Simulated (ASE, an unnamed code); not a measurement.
# Building Li-Al alloy (310) slab with Au (62 atoms)

The cell is an input for a DFT calculation. Recipe: bcc Li (a = 3.51 Å), (310) slab of 9 repeat layers, 3 x 2 surface cells, 12 Å of vacuum; 9 atoms Al at random; 8 Au on hollow sites; displaced by a Gaussian of 0.03 Å.

A script for it:

build.py (ASE 3.29.0):

```python
import numpy as np
from ase import Atoms
from ase.build import bulk, make_supercell, surface

u = bulk('Li', 'bcc', a=3.51)
atoms = surface(u, [-1, 1, 2], 9, vacuum=5)
atoms.set_cell(atoms.cell.cellpar(), scale_atoms=True)  # standard orientation
atoms.set_tags(0)
atoms = make_supercell(atoms, [[3, 0, 0], [-4, 2, 0], [0, 0, 1]])
atoms.set_cell(atoms.cell.cellpar(), scale_atoms=True)  # standard orientation
rng = np.random.default_rng(70613)
sites = rng.permutation([a.index for a in atoms if a.symbol == 'Li'])
new = ['Al'] * 9
for k, e in zip(sites, new): atoms[k].symbol = e
mol = Atoms('Au', [[0, 0, 0]])
for x, y, z, phi in [[1.17, 8.51, 15.986, 0], [4.68, 8.51, 15.986, 0], [-1.17, 4.81, 16.217, 0], [3.51, 5.92, 16.066, 0], [1.755, 1.85, 14.495, 0], [8.775, 1.85, 14.598, 0], [5.265, 1.85, 14.598, 0], [-2.34, 8.51, 15.986, 0]]:  # place (A) and turn about z (degrees)
    m = mol.copy(); m.rotate(phi, 'z'); m.translate([x, y, z]); m.set_tags(1); atoms += m
atoms.center(vacuum=6, axis=2); atoms.pbc = True
atoms.rattle(0.03, seed=70613)
atoms.wrap()
atoms.write('structure.xyz')
print(atoms.get_chemical_formula(), len(atoms), 'atoms; cell', atoms.cell.cellpar().round(3))
```

```console
$ python build.py
Al9Au8Li45 62 atoms; cell [ 10.53   11.641  23.217  90.     90.    107.548]
```

The cell holds 62 atoms: 45 Li, 9 Al and 8 Au. Cell: a = 10.530 Å, b = 11.641 Å, c = 23.217 Å, α = 90.0°, β = 90.0°, γ = 107.5°. It derives from Li (bcc) and Al. Regions: slab, 54 atoms (45 Li and 9 Al); Au adsorbates, 8 atoms (8 Au). Vacuum lies along c.

```xyz
62
Lattice="10.5300 0.0000 0.0000 -3.5100 11.0996 0.0000 0.0000 0.0000 23.2170" Properties=species:S:1:pos:R:3
Li    8.7678    5.5097    5.9559
Li    1.6969    8.8669    7.0803
Li   -0.0257    6.6401    8.2195
Al    3.4924   10.0324    9.2977
Li    1.7677    7.8180   10.4054
Li    0.0122    5.5596   11.5672
Li    3.5066    8.8943   12.6187
Li    1.6965    6.6764   13.8058
Li    5.2817    9.9768   14.8819
Li    1.7481    5.4848    6.0014
Li    5.2711    8.8828    7.1455
Al    3.5195    6.6859    8.2040
Li    7.0291    9.9583    9.3562
Li    5.2575    7.7727   10.4590
Al    3.4702    5.5386   11.5323
Li    7.0387    8.9290   12.7062
Al    5.2944    6.6709   13.8000
Li   -1.7608   10.0004   14.8531
Li    0.0286    0.0034    5.9705
Li    3.4364    3.3462    7.0491
Al    1.7032    1.1243    8.2279
Li    5.3158    4.4523    9.3739
Li    3.4820    2.2077   10.3878
Li    1.7754    0.0048   11.5558
Li    5.2913    3.3501   12.6670
Al    3.5035    1.1027   13.7698
Li    7.0858    4.4441   14.8719
Li    5.2285    5.5550    5.9891
Al   -1.7474    8.8973    7.1012
Al    7.0254    6.6318    8.1907
Li   -0.0596   10.0284    9.3548
Li   -1.7645    7.7979   10.4602
Li    7.0300    5.5148   11.5851
Li    0.0239    8.9007   12.6310
Li   -1.7703    6.6933   13.8276
Li    1.7485   10.0069   14.9204
Li    0.0488   11.0704    6.0643
Li    7.0452    3.3340    7.1399
Al    5.2459    1.1498    8.2119
Li    8.8277    4.4635    9.3434
Li    7.0426    2.2452   10.4358
Li    5.2640    0.0269   11.5182
Li    8.7519    3.3199   12.6428
Li    7.0550    1.1334   13.7368
Li    0.0134    4.4690   14.9908
Li    7.0472    0.0455    6.0169
Li    0.0148    3.3217    7.1202
Li    8.7596    1.1047    8.2002
Li    1.7279    4.4320    9.3098
Li    0.0053    2.2312   10.5085
Li    8.7826    0.0432   11.5853
Li    1.7722    3.3556   12.6795
Li    0.0431    1.1055   13.8320
Li    3.5110    4.4244   14.8705
Au    1.1693    8.5303   17.0016
Au    4.7271    8.5268   17.0464
Au   -1.1823    4.7669   17.1741
Au    3.5096    5.9229   17.0540
Au    1.7987    1.8467   15.4830
Au    8.7355    1.9064   15.6167
Au    5.2547    1.8550   15.6234
Au   -2.3517    8.4567   17.0134
```

Neighbours by pair of elements; one cutoff, the widest of the pairs' first minima of g(r), serves all pairs of this metal (cutoffs were set anew for this text, so counts can differ from the run's own analysis):

| pair A-B | cutoff (Å) | bonds | mean length (Å) | spread (Å) | shortest (Å) | B about A | A about B |
| --- | --- | --- | --- | --- | --- | --- | --- |
| Li-Li | 3.95 | 213 | 3.25 | 0.238 | 2.92 | 9.47 | 9.47 |
| Li-Al | 3.95 | 97 | 3.22 | 0.23 | 2.98 | 2.16 | 10.8 |
| Li-Au | 3.95 | 29 | 3.17 | 0.453 | 2.51 | 0.644 | 3.62 |
| Al-Al | 3.95 | 8 | 3.35 | 0.218 | 3.03 | 1.78 | 1.78 |
| Al-Au | 3.95 | 4 | 3.19 | 0.597 | 2.53 | 0.444 | 0.5 |
| Au-Au | 3.95 | 10 | 3.46 | 0.239 | 2.88 | 2.5 | 2.5 |

How many atoms have how many bonded neighbours:

| element | mean | 5 | 6 | 8 | 9 | 11 | 13 | 14 |
| --- | --- | --- | --- | --- | --- | --- | --- | --- |
| Al | 13 | 0 | 0 | 0 | 0 | 1 | 6 | 2 |
| Au | 6.62 | 2 | 3 | 2 | 1 | 0 | 0 | 0 |
| Li | 12.3 | 0 | 0 | 6 | 0 | 11 | 9 | 19 |

What the underlying runs cost (Li45Al9Au8, 62 atoms), on shared hosts:

| program | run | level | k-mesh | cutoff | hardware | wall time |
| --- | --- | --- | --- | --- | --- | --- |
| ASE | building the cell | – | – | – | 1 thread of Intel Xeon at 2.80GHz (Skylake/Cascade Lake) | 1.8 s |
| unnamed code | SCF and DOS | PBE+D3(BJ) | 2×2×1 | 420 eV | 4 threads of Arm Neoverse V2 | 94 s |

[Logs are printed without paths, hosts, clocks, repeated set-up lines and the standing remarks that a program may print on its own settings, such as how far it seeks lower states.]

[Hosts, paths, dates, database ids (printed as entryN), source tags and the programs' standing remarks are cut or masked in the printed files.]
